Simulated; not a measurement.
# BaCS3 (built on the sites of a database entry of BaCO3): cost and accuracy of phonon frequencies, part 3 of 3

Which level is worth its cost for the vibrations of BaCS3 (built on the sites of a database entry of BaCO3)?

DFT PBEsol, scalar-relativistic, plane waves, PAW (the session's first sound run).

So far, highest optical mode at the zone centre (no LO-TO term) (cm⁻¹): step 5 (a first phonon run, PBEsol, PAW) 906; step 7 (phonons at this level, cutoff 420 eV, level PBEsol, PAW) 906; step 9 (phonons at this level, cutoff 420 eV, level LDA, PAW) 913; step 11 (phonons at this level, cutoff 420 eV, level PBE, PAW) 900; step 13 (phonons at this level, cutoff 1115.67 eV, level PBEsol, PseudoDojo NC) 905.

The structure was built from a prototype and need not be the compound's stable phase.

## 14. Relaxation at the next level, cutoff 1115.67 eV, level LDA, NC (continued)

The steps of the relaxation:

| step | energy less that of the first step (eV) | largest force component (eV/Å) | pressure (GPa) | volume (Å³) |
| --- | --- | --- | --- | --- |
| 1 | 0.0000 | 0.1805 | -2.01 | 110.75 |
| 2 | -0.0189 | 0.1938 | 0.46 | 103.68 |
| 3 | -0.0114 | 0.5965 | 0.00 | 105.11 |
| 4 | -0.0298 | 0.0594 | 0.00 | 105.51 |
| 5 | -0.0312 | 0.0250 | 0.03 | 105.13 |
| 6 | -0.0314 | 0.0170 | 0.00 | 105.11 |
| 7 | -0.0316 | 0.0055 | 0.00 | 105.04 |
| 8 | -0.0313 | 0.0711 | -0.03 | 105.02 |
| 9 | -0.0316 | 0.0016 | 0.00 | 105.03 |
| 10 | -0.0316 | 0.0001 | 0.00 | 105.02 |
| 11* | -0.0312 | 0.0001 | -0.01 | 105.02 |

Relaxation steps marked * repeat the geometry before them on a plane-wave basis chosen anew for their cell, so energy and pressure can jump there. Relaxation steps 3, 8 were tried and not accepted.

The run keeps the 6 symmetry operations that it works with, so distortions that break them were not tested.

| conventional cell, symmetrised | before | after | change |
| --- | --- | --- | --- |
| a (Å) | 6.478 | 6.401 | -1.2 % |
| b (Å) | 6.478 | 6.401 | -1.2 % |
| c (Å) | 9.141 | 8.880 | -2.9 % |
| volume (Å³/atom) | 22.15 | 21.00 | -5.2 % |

The atoms that moved most (Å, as changes of fractional coordinates times the final cell):

| atom | dx | dy | dz | length |
| --- | --- | --- | --- | --- |
| Ba1 | 0.000 | 0.000 | -0.056 | 0.056 |
| S3 | -0.010 | -0.006 | 0.014 | 0.018 |
| S4 | 0.010 | -0.006 | 0.014 | 0.018 |
| S5 | 0.000 | 0.012 | 0.014 | 0.018 |
| C2 | 0.000 | 0.000 | 0.014 | 0.014 |

Final coordinates:

```xyz
5
Lattice="3.2004 1.8478 2.9599 -3.2004 1.8478 2.9599 0.0000 -3.6956 2.9599" Properties=species:S:1:pos:R:3 pbc="T T T"
Ba    0.0000    0.0000    0.8825
C     0.0000    0.0000    4.0225
S    -1.4744   -0.8512    3.9533
S     1.4744   -0.8512    3.9533
S     0.0000    1.7025    3.9533
```

The volume is 21.00 Å³/atom, -5.2 % against the base level.

The cell shrank by 5.2 % in volume. First to last step the energy falls by 0.031 eV, across changes of basis; the largest move, 0.06 Å, is that of Ba1.

## 15. Phonons at this level, cutoff 1115.67 eV, level LDA, NC

input.yaml

```yaml
crystal:
  lattice:
    - [3.2004487201, 1.8477799301, 2.9599012068]
    - [-3.2004487201, 1.8477799301, 2.9599012068]
    - [0.0, -3.6955598601, 2.9599012068]
  atoms:
    - { symbol: Ba, position: [0.0993817953, 0.0993817953, 0.0993817953] }
    - { symbol: C, position: [0.4530005108, 0.4530005108, 0.4530005108] }
    - { symbol: S, position: [0.1380890521, 0.5987648109, 0.5987648109] }
    - { symbol: S, position: [0.5987648109, 0.1380890521, 0.5987648109] }
    - { symbol: S, position: [0.5987648109, 0.5987648109, 0.1380890521] }
kpoints:
  mp_grid: { grid: [8, 8, 8] }
hamiltonian:
  xc: lda
  pseudopotentials: { kind: nc }
scf:
  occupations: { method: fixed }
output:
  eigenvalues: true
phonons:
  method: dfpt
  dielectric: true
  rigid_motions: translations
```

On the command line:

```console
$ dft run input.yaml --threads 8 --pin off --max-ram 14336MiB --backend cpu --events-out ev --progress --plain --runs-dir out
```

Wall time 3.3 min (8 threads of Intel Xeon 6975P-C (Granite Rapids), shared host); peak memory 9.8 GiB; 24 min of CPU time.

The highest optical mode at the zone centre (no LO-TO term) is 910.9 cm⁻¹, +4.7 cm⁻¹ against the base run, at a volume -5.2 % from the base. Acoustic zeros apart, the lowest mode solved is real, 65.8 cm⁻¹.

## 16. Relaxation at the next level, cutoff 780 eV, level PBE, JTH PAW

PBE is the common GGA; it tends to give cells a little large. PAW datasets of another library (JTH) are used. The cell is relaxed at this level first, starting from the base cell; the level goes from PBEsol, PAW to PBE, JTH PAW, with a cutoff of 780 eV. More than one thing changes, so a shift can't be laid on one alone.

This step: DFT PBE, scalar-relativistic, plane waves, JTH PAW.

input.yaml

```yaml
crystal:
  lattice:
    - [3.239100286, 1.8700954221, 3.0470893306]
    - [-3.239100286, 1.8700954221, 3.0470893306]
    - [0.0, -3.7401908441, 3.0470893306]
  atoms:
    - { symbol: Ba, position: [0.1057380878, 0.1057380878, 0.1057380878] }
    - { symbol: C, position: [0.4513798268, 0.4513798268, 0.4513798268] }
    - { symbol: S, position: [0.1386496981, 0.5961166836, 0.5961166836] }
    - { symbol: S, position: [0.5961166836, 0.1386496981, 0.5961166836] }
    - { symbol: S, position: [0.5961166836, 0.5961166836, 0.1386496981] }
kpoints:
  mp_grid: { grid: [8, 8, 8] }
hamiltonian:
  xc: pbe
  pseudopotentials: { kind: paw, source: jth }
scf:
  occupations: { method: fixed }
output:
  forces: true
  stress: true
  eigenvalues: true
relax:
  adjacent_minimum: "off"
  f_tol: 0.001
  max_steps: 60
  cell: { stress_tol: 0.01 }
```

Elapsed: 61 s, on 8 threads; peak memory 1.2 GiB; 7.1 min of CPU time.

The volume is 25.84 Å³/atom, +16.6 % against the base level.

## 17. Phonons at this level, cutoff 780 eV, level PBE, JTH PAW

input.yaml

```yaml
crystal:
  lattice:
    - [3.2971328528, 1.9036005401, 3.4303810053]
    - [-3.2971328528, 1.9036005401, 3.4303810053]
    - [0.0, -3.8072010802, 3.4303810053]
  atoms:
    - { symbol: Ba, position: [0.1401160668, 0.1401160668, 0.1401160668] }
    - { symbol: C, position: [0.4419621738, 0.4419621738, 0.4419621738] }
    - { symbol: S, position: [0.1347379852, 0.5855923771, 0.5855923771] }
    - { symbol: S, position: [0.5855923771, 0.1347379852, 0.5855923771] }
    - { symbol: S, position: [0.5855923771, 0.5855923771, 0.1347379852] }
kpoints:
  mp_grid: { grid: [8, 8, 8] }
hamiltonian:
  xc: pbe
  pseudopotentials: { kind: paw, source: jth }
scf:
  occupations: { method: fixed }
output:
  eigenvalues: true
phonons:
  method: dfpt
  dielectric: true
  rigid_motions: translations
```

The job ended after 3.1 min (8 threads; peak memory 6.3 GiB).

The highest optical mode at the zone centre (no LO-TO term) is 896.3 cm⁻¹, -9.9 cm⁻¹ against the base run, at a volume +16.6 % from the base. Acoustic zeros apart, the lowest mode solved is real, 82.7 cm⁻¹.

## 18. The series together

Times are for 8 threads of Intel Xeon 6975P-C (Granite Rapids), shared host. The runs compared:

| no. | level | highest optical mode at the zone centre (no LO-TO term) (cm⁻¹) | volume per atom (Å³) | lowest optical zone-centre mode (cm⁻¹) | time | memory (GiB) |
| --- | --- | --- | --- | --- | --- | --- |
| 1 | PBEsol, PAW | 906.3 | 22.15 | 54.52 | 65 s | 2.9 |
| 2 | LDA, PAW | 912.9 | 21.02 | 65.83 | 64 s | 2.8 |
| 3 | PBE, PAW | 900.5 | 25.55 | 81.29 | 76 s | 3.3 |
| 4 | PBEsol, PseudoDojo NC | 905.2 | 22.14 | 54.5 | 3.7 min | 10 |
| 5 | LDA, NC | 910.9 | 21.00 | 65.75 | 3.3 min | 9.8 |
| 6 | PBE, JTH PAW | 896.3 | 25.84 | 82.73 | 3.1 min | 6.3 |

## 19. Outcome

* highest optical mode at the zone centre (no LO-TO term), PBEsol, PAW: 906 cm⁻¹
* highest optical mode at the zone centre (no LO-TO term), LDA, PAW: 913 cm⁻¹
* highest optical mode at the zone centre (no LO-TO term), PBE, PAW: 900 cm⁻¹
* highest optical mode at the zone centre (no LO-TO term), PBEsol, PseudoDojo NC: 905 cm⁻¹
* highest optical mode at the zone centre (no LO-TO term), LDA, NC: 911 cm⁻¹
* highest optical mode at the zone centre (no LO-TO term), PBE, JTH PAW: 896 cm⁻¹

Across the rungs the highest optical mode at the zone centre (no LO-TO term) spans 896 cm⁻¹ (PBE, JTH PAW) to 913 cm⁻¹ (LDA, PAW), a spread of 1.8 % of the base value, while the cell spans 21.00 (LDA, NC) to 25.84 Å³/atom (PBE, JTH PAW). The phonon runs cost from 6 min (LDA, PAW) to 26 min (PBEsol, PseudoDojo NC) of CPU time. The lowest optical mode at Γ spans 54 cm⁻¹ (PBEsol, PseudoDojo NC) to 83 cm⁻¹ (PBE, JTH PAW). Spin-orbit coupling is left out, which can matter for the heavy elements here. The starting cell was built on a prototype and not taken from a measurement, so the phase need not exist. These are harmonic frequencies at zero temperature: anharmonic shifts, linewidths and thermal expansion are left out.

[Logs are printed without paths, hosts, clocks, repeated set-up lines and the standing remarks that a program may print on its own settings, such as how far it seeks lower states.]

[Hosts, paths, dates, database ids (printed as entryN), source tags and the programs' standing remarks are cut or masked in the printed files.]
